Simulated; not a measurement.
# LiAlF4 (built on the sites of a database entry of RbAlF4): following an unstable mode, part 3 of 3

Wanted: the energy along a soft mode of LiAlF4 (built on the sites of a database entry of RbAlF4) and the structure at the end.

DFT PBEsol, scalar-relativistic, plane waves, PAW.

So far. Step 5 (Energy along the mode, all amplitudes (two of the runs …): The lowest of the steps tried is the last one, at 0.6 Å, 48.2 meV/atom below the parent; the bottom of the well need not coincide with a step. Step 7 (The new phase in its own primitive cell): The largest force component left is 0.13 meV/Å and the pressure is 0.003 GPa, within the tolerances set. The cell now holds 13.27 Å³/atom. The relaxed cell has a, b, c = 3.668, 6.115, 3.550 Å (conventional setting).

The structure was built from a prototype and need not be the compound's stable phase.

## (8) Modes of the new phase, k-mesh 6×4×6

A relaxed structure may still be a saddle point, so its zone-centre modes are computed. The response to a homogeneous field gives the Born charges and the dielectric tensor, and its change with displacement the Raman tensors.

Contents of input.yaml:

```yaml
crystal:
  lattice:
    - [3.6675800608, 0.0, 0.0]
    - [0.0, 6.1150366547, 0.0]
    - [0.0, 0.0, 3.5495557507]
  atoms:
    - { symbol: Li, position: [0.5, 0.5, 0.6077349033] }
    - { symbol: Al, position: [0.5, 0.0, 0.99212375] }
    - { symbol: F, position: [0.0, 0.0, 0.9913817188] }
    - { symbol: F, position: [0.5, 0.0, 0.4915581867] }
    - { symbol: F, position: [0.5, 0.7069743017, 0.990938757] }
    - { symbol: F, position: [0.5, 0.2930256983, 0.990938757] }
kpoints:
  mp_grid: { grid: [6, 4, 6] }
hamiltonian:
  xc: pbesol
scf:
  occupations: { method: fixed }
output:
  eigenvalues: true
phonons:
  method: dfpt
  dielectric: true
  rigid_motions: translations
  raman: true
```

The run is started by

```console
> dft run input.yaml --threads 8 --pin off --max-ram 14336MiB --backend cpu --events-out ev --progress --plain --runs-dir out
```

Numbers of over 12 decimals in the logs are rounded to 6 here.

The program printed:

```text
[...]
Crystal: 6 atoms, lattice volume = 79.607 Å³
Basis set: ecut = 420 eV, 1551 PW (Γ), exchange–correlation on 50×90×48 points (8 copies of the dense FFT grid, shifted against one another)
Bands: 23, of which v1, the nominal top of the filled ones, is band 17 counted from 1 (16 counted from 0)
Symmetry: 4 space group operations
k-points: 76 of 144 (irreducible under 1 space group operation, time reversal used)
[...]
SCF iter   1: F=—  HF=-3937.739297 eV  |F-HF|=—  |Δ(HF+E_count)|=         —  Δρ=1.15e-2  dr2=6.17e-2  ethr=1.77e-3  ⟨swp⟩=4.9  Hψ=7548  notcnv=0  defer=281
[...]
SCF iter   9: F=-3937.719183 eV  HF=-3937.719183 eV  |F-HF|=1.59e-11  |Δ(HF+E_count)|=  6.14e-10  Δρ=1.66e-7  dr2=7.09e-12  ethr=1.00e-12  ⟨swp⟩=12.8  Hψ=10967  notcnv=0
SCF 1 converged in 9 iterations: F = -3937.719183 eV  dr2 = 7.09e-12
[...]
DFPT response loops at Γ: preconditioner auto → none (the input reference at scf.mixing.eps_inf says where Resta's filter doesn't serve); β = 0.50; Broyden in place of MSR1
── the response to a field inside a basis, on 6×4×6 k-points: an SCF that follows is theirs, and a resumed run solves both again ──
Bands: 18, of which v1, the nominal top of the filled ones, is band 17 counted from 1 (16 counted from 0)
k-points: 18 of 144 (time reversal used)
[...]
Eigensolver: Dense (18 Hₖ)
SCF iter   1: F=—  HF=-3937.715683 eV  |F-HF|=—  |Δ(HF+E_count)|=         —  Δρ=6.71e-4  dr2=6.63e-5  ethr=1.00e-1
[...]
SCF iter   7: F=-3937.715674 eV  HF=-3937.715674 eV  |F-HF|=3.37e-11  |Δ(HF+E_count)|=  1.27e-10  Δρ=2.89e-7  dr2=3.99e-11  ethr=1.00e-12
SCF 1 converged in 7 iterations: F = -3937.715674 eV  dr2 = 3.99e-11
[...]
SCF converged after 9 iterations
Free energy (F): -3937.719183 eV
[...]
Internal energy: -3937.719183 eV  (E = F + TS)
E sigma→0 (E₀):  -3937.719183 eV
Fermi energy:    -0.749309 eV
[...]
--- Band table (eV; the first three rows and the last of 76) ---
  k-point 0: bands = [... 13 lower, -1.6644, -1.5651, -1.4788, -1.4055, 5.6803, 9.5951, 9.7921, 13.0916, ... 2 higher]
  k-point 1: bands = [... 13 lower, -1.6589, -1.5521, -1.4633, -1.2982, 6.1323, 9.9349, 10.0917, 12.6952, ... 2 higher]
  k-point 2: bands = [... 13 lower, -1.5513, -1.5263, -1.4315, -1.1927, 7.2796, 10.3966, 10.7969, 11.7758, ... 2 higher]
  k-point 75: bands = [... 13 lower, -1.7266, -1.2935, -0.9908, -0.9611, 8.1650, 11.4167, 11.9941, 12.1803, ... 2 higher]
--- Phonons (Γ-DFPT): 15 representative perturbations + reference, on 76 of 144 k-points (Σ response iterations 53) ---
  k mesh reduced under 1 symmetry operation, with k and −k counted as one. Each operation leaves every solved perturbation unchanged. A smaller set is not considered because the run solves the response to a homogeneous field
  ASR residual: 9.070e-3 → 0.000e0 eV/Å²; symmetrization residual: 3.246e-6 eV/Å²
  ASR residual per site (eV/Å²): 2.19e-4 9.07e-3 3.01e-3 4.46e-3 1.06e-3 1.06e-3
[...]
ε∞ (high-frequency dielectric tensor):
        1.778541     0.000000     0.000000
       -0.000000     1.763723    -0.000000
        0.000000     0.000000     1.809609
  ε⁰ (static dielectric tensor: ions relaxed, cell fixed):
        5.734781    -0.000000     0.000000
       -0.000000     5.903579    -0.000000
        0.000000    -0.000000     5.092732
  ε⁰ − ε∞ (ionic part):
        3.956240    -0.000000     0.000000
       -0.000000     4.139856    -0.000000
        0.000000    -0.000000     3.283123
  softest optical mode at Γ: 156.72 cm⁻¹; the repairs (sum rule, projections) moved no ω² at Γ by more than (9.71 cm⁻¹)²
  Born effective charges Z* (e; rows j = field, columns β = displacement):
    site 0:
         0.82252   -0.00000    0.00000
        -0.00000    1.24141   -0.00000
         0.00000   -0.00000    1.16050
    site 1:
         2.97304    0.00000    0.00000
         0.00000    2.54278    0.00000
         0.00000    0.00000    2.93575
    site 2:
        -1.66516    0.00000   -0.00000
         0.00000   -0.63104   -0.00000
        -0.00000    0.00000   -0.68207
    site 3:
        -0.66803   -0.00000   -0.00000
         0.00000   -0.66115    0.00000
        -0.00000   -0.00000   -1.63069
    site 4:
        -0.73118   -0.00000   -0.00000
        -0.00000   -1.24600   -0.04031
        -0.00000   -0.03586   -0.89174
    site 5:
        -0.73118    0.00000   -0.00000
         0.00000   -1.24600    0.04031
        -0.00000    0.03586   -0.89174
  Z* charge neutrality: 7.098e-5 e pre-enforcement
  k-mesh period / interband length: 22.0 Å / 0.81 Å = 27.01 at k = (0.0000, 0.0000, 0.0000), direct gap 7.086 eV — 14 or more, which is no proof of convergence
  Raman tensors (in the event stream and the table raman_tensors.tsv): an entry may err by 2.0e-3 Å², one of the second-order susceptibility by 7.4e-4 pm/V (basis, points and sum rule); their sum over the sites missed zero by 4.735e-4 Å² ahead of its enforcement
  optical modes at Γ without the LO–TO term, one row a degenerate level:
      ω (cm⁻¹)  modes    IR ((D/Å)²/amu)  static Raman (Å⁴/amu)  depolarisation
        156.72      1             2.0411                 0.2347           0.750
        157.45      1             0.7675                 0.0040           0.750
        186.22      1             0.4488                 0.1553           0.024
        195.73      1             0.0000                 0.1246           0.750
        203.91      1             0.4777                 0.0056           0.750
        218.64      1             0.0019                 0.0039           0.750
        261.86      1             2.5020                 1.5869           0.021
        296.82      1             7.6928                 0.0011           0.750
        302.47      1             3.7631                 0.0001               —
        340.38      1             6.6180                 0.2530           0.014
        478.99      1             2.8514                 0.0193           0.750
        549.56      1             0.5070                 2.1180           0.058
        582.70      1             6.0764                 0.0000               —
        617.07      1             6.7832                 0.0216           0.750
        723.86      1             7.4991                 0.0008           0.009
  optical modes at Γ + LO–TO along q̂ = [1.0000, 0.0000, 0.0000]:
      ω (cm⁻¹)  modes    IR ((D/Å)²/amu)  static Raman (Å⁴/amu)  depolarisation
        156.72      1             2.0411                 0.2347           0.750
        166.97      1             0.0517                 0.0017           0.750
        186.22      1             0.4488                 0.1553           0.024
        195.73      1             0.0000                 0.1246           0.750
        209.17      1             0.0411                 0.0053           0.750
        218.64      1             0.0019                 0.0039           0.750
        261.86      1             2.5020                 1.5869           0.021
        302.47      1             3.7631                 0.0001               —
        340.38      1             6.6180                 0.2530           0.014
        412.92      1             3.1241                 0.0011           0.750
        478.99      1             2.8514                 0.0193           0.750
        549.56      1             0.5070                 2.1180           0.058
        617.07      1             6.7832                 0.0216           0.750
        691.41      1            11.7975                 0.0001           0.750
        723.86      1             7.4991                 0.0008           0.009
  optical modes at Γ + LO–TO along q̂ = [0.0000, 1.0000, 0.0000]:
      ω (cm⁻¹)  modes    IR ((D/Å)²/amu)  static Raman (Å⁴/amu)  depolarisation
        157.45      1             0.7675                 0.0040           0.750
        186.22      1             0.4488                 0.1553           0.024
        191.39      1             0.2812                 0.1756           0.750
        195.73      1             0.0000                 0.1246           0.750
        203.91      1             0.4777                 0.0056           0.750
        218.68      1             0.0008                 0.0053           0.750
        261.86      1             2.5020                 1.5869           0.021
        296.82      1             7.6928                 0.0011           0.750
        340.38      1             6.6180                 0.2530           0.014
        358.62      1             1.3105                 0.0002           0.750
        510.52      1             1.2149                 0.0047           0.750
        549.56      1             0.5070                 2.1180           0.058
        582.70      1             6.0764                 0.0000               —
        723.86      1             7.4991                 0.0008           0.009
        731.38      1            12.6332                 0.0064           0.750
  optical modes at Γ + LO–TO along q̂ = [0.0000, 0.0000, 1.0000]:
      ω (cm⁻¹)  modes    IR ((D/Å)²/amu)  static Raman (Å⁴/amu)  depolarisation
        156.72      1             2.0411                 0.2347           0.750
        157.45      1             0.7675                 0.0040           0.750
        191.05      1             0.0329                 0.0318           0.023
        195.73      1             0.0000                 0.1246           0.750
        203.91      1             0.4777                 0.0056           0.750
        218.64      1             0.0019                 0.0039           0.750
        280.09      1             0.1488                 0.9861           0.020
        296.82      1             7.6928                 0.0011           0.750
        302.47      1             3.7631                 0.0001               —
        451.72      1             4.0409                 1.2536           0.013
        478.99      1             2.8514                 0.0193           0.750
        557.61      1             0.6743                 1.6095           0.070
        582.70      1             6.0764                 0.0000               —
        617.07      1             6.7832                 0.0216           0.750
        821.81      1            12.6780                 0.0102           0.640
```

Run time: 1.7 min. Hardware: 8 threads of Arm Neoverse V1, shared host; peak memory 1.6 GiB; 12 min of CPU time.

This step gave:

```yaml
sum_rule_residual_before_enforcement: 0.009070 eV/Å²
miss_of_the_charge_sum_rule: 7.10e-5 e
point_group: mm2
highest_optical_mode_at_the_zone_centre_no_lo_to_term: 723.9 cm⁻¹
lowest_optical_zone_centre_mode: 156.7 cm⁻¹
mean_high_frequency_dielectric_constant: 1.784
largest_born_charge_third_of_the_trace: 2.817 e
mean_static_dielectric_constant: 5.577
top_of_the_zone_centre_spectrum_with_the_field: 821.8 cm⁻¹
```

Without the LO-TO term. Patterns of degenerate modes are one choice out of their space. The modes at Γ (shares of kinetic energy by element, %):

```
mode  frequency (cm⁻¹)  symmetry  Li %  Al %  F %
   1               0.0  acoustic     6    25   69
   2               0.0  acoustic     6    25   69
   3               0.0  acoustic     6    25   69
   4             156.7        B2    20     1   80
   5             157.4        B1    61     5   34
   6             186.2        A1    25     3   73
   7             195.7        A2     0     0  100
   8             203.9        B1    30     2   68
   9             218.6        B2     0     0  100
  10             261.9        A1    62     4   34
  11             296.8        B1     3    52   46
  12             302.5        B2    24     6   69
  13             340.4        A1     3    41   56
  14             479.0        B2    46     4   50
  15             549.6        A1     4     0   96
  16             582.7        B1     0    18   82
  17             617.1        B2     3    65   32
  18             723.9        A1     0    28   72
```

Displacements in mode 4 (156.7 cm⁻¹), the largest set to 1:
```
Li1  0.00  1.00  0.00
Al2  0.00  0.09  0.00
F3   0.00 -0.04  0.00
F4   0.00 -0.39  0.00
F5   0.00 -0.03  0.81
F6   0.00 -0.03 -0.81
```

Displacements in mode 18 (723.9 cm⁻¹), the largest set to 1:
```
Li1  0.00  0.00  0.02
Al2  0.00  0.00 -0.53
F3   0.00  0.00 -0.11
F4   0.00  0.00  1.00
F5   0.00 -0.01 -0.07
F6   0.00  0.01 -0.07
```

Optical modes at the zone centre, without and with the macroscopic field of the longitudinal modes; each column is sorted by frequency, so a row need not hold one and the same mode. Modes with and without the field, by row:

```csv
rank among optical modes,no field (cm⁻¹),"q along (1, 0, 0) (cm⁻¹)","q along (0, 1, 0) (cm⁻¹)","q along (0, 0, 1) (cm⁻¹)"
1,156.7,156.7,157.4,156.7
2,157.4,167,186.2,157.4
3,186.2,186.2,191.4,191.1
4,195.7,195.7,195.7,195.7
5,203.9,209.2,203.9,203.9
6,218.6,218.6,218.7,218.6
7,261.9,261.9,261.9,280.1
8,296.8,302.5,296.8,296.8
9,302.5,340.4,340.4,302.5
10,340.4,412.9,358.6,451.7
11,479,479,510.5,479
12,549.6,549.6,549.6,557.6
13,582.7,617.1,582.7,582.7
14,617.1,691.4,723.9,617.1
15,723.9,723.9,731.4,821.8
```

Born charge (rows field, columns displacement) (e), principal values of the symmetric part by kind of site:

```csv
atom,atoms with these values,low,middle,high,mean
Li1,1,0.82,1.16,1.24,1.07
Al2,1,2.54,2.94,2.97,2.82
F3,1,-1.67,-0.68,-0.63,-0.99
F4,1,-1.63,-0.67,-0.66,-0.99
F5,2,-1.25,-0.89,-0.73,-0.96
```

In full for F4:

```
-0.67  0.00  0.00
 0.00 -0.66  0.00
 0.00  0.00 -1.63
```

High-frequency dielectric tensor:

```
1.78 0.00 0.00
0.00 1.76 0.00
0.00 0.00 1.81
```

Static dielectric tensor (ions relaxed, fixed cell):

```
5.73 0.00 0.00
0.00 5.90 0.00
0.00 0.00 5.09
```

Transverse modes. Infrared lines, with heights relative to the strongest:

```csv
position (cm⁻¹),lines merged,relative intensity
157,2,37
186,1,5.8
196,1,0.0
204,1,6.2
219,1,0.0
262,1,33
297,1,100
302,1,49
340,1,86
479,1,37
550,1,6.6
583,1,79
617,1,88
724,1,97
```

Activity x (w_L - w)^4 (n + 1)/w, 532 nm, 300 K; modes without the macroscopic field alone. Lines of the Raman spectrum (strongest = 100):

| position (cm⁻¹) | lines merged | relative intensity |
| --- | --- | --- |
| 157 | 2 | 35 |
| 186 | 1 | 17 |
| 196 | 1 | 13 |
| 204 | 1 | 0.5 |
| 219 | 1 | 0.3 |
| 262 | 1 | 100 |
| 297 | 1 | 0.1 |
| 302 | 1 | 0.0 |
| 340 | 1 | 11 |
| 479 | 1 | 0.5 |
| 550 | 1 | 46 |
| 583 | 1 | 0.0 |
| 617 | 1 | 0.4 |
| 724 | 1 | 0.0 |

Before it was imposed, the acoustic sum rule was missed by 0.0091 eV/Å² and the charge sum rule by 7.1e-5 e. Small misses are needed for a sound result but don't prove that mesh and cutoff are converged. The lowest optical mode is real, 157 cm⁻¹.

## (9) What came out

```yaml
unstable_mode_of_the_parent: q = (0, 0, 0), 247i cm⁻¹
depth_at_the_lowest_point_sampled: 48.2 meV/atom
largest_atomic_shift_at_that_point: 0.6 Å
space_group_reached_within_0p01_a: Pmm2
energy_gained_over_the_parent_first_relaxation_on_the_mesh_of_the_frozen_mode: 146 meV/atom
volume_per_atom_phase_reached: 13.3 Å³
gap_on_the_k_mesh_phase_reached: 6.43 eV
lowest_optical_zone_centre_mode_phase_reached: 157 cm⁻¹
highest_optical_mode_at_the_zone_centre_no_lo_to_term_phase_reached: 724 cm⁻¹
```

In words: Along this mode the structure falls into Pmm2, 146 meV/atom below the parent. At the parent's cell the well is 48.20 meV/atom deep on the steps tried, with its lowest point at a shift of 0.6 Å. That is the last step tried, so the steps alone don't bracket the bottom of the well. Relaxing atoms and cell changes the gain by +97.37 meV/atom against the lowest step (energies at zero smearing). Most of the total comes from this relaxation. The new phase has no imaginary mode at the zone centre of its cell; other wavevectors were not checked. Of the 4 patterns followed to their end from this parent, this one reaches the lowest energy. Each path keeps the symmetry of its pattern, so a lower phase may lie along a pattern not tried. The q mesh is too sparse to interpolate, so only the solved wavevectors are given. The program warns that the interpolation holds no quadrupole term, so branches close to Γ can be off in this crystal. The starting cell was built on a prototype and not taken from a measurement, so the phase need not exist.

[Logs are printed without paths, hosts, clocks, repeated set-up lines and the standing remarks that a program may print on its own settings, such as how far it seeks lower states.]

[Hosts, paths, dates, database ids (printed as entryN), source tags and the programs' standing remarks are cut or masked in the printed files.]
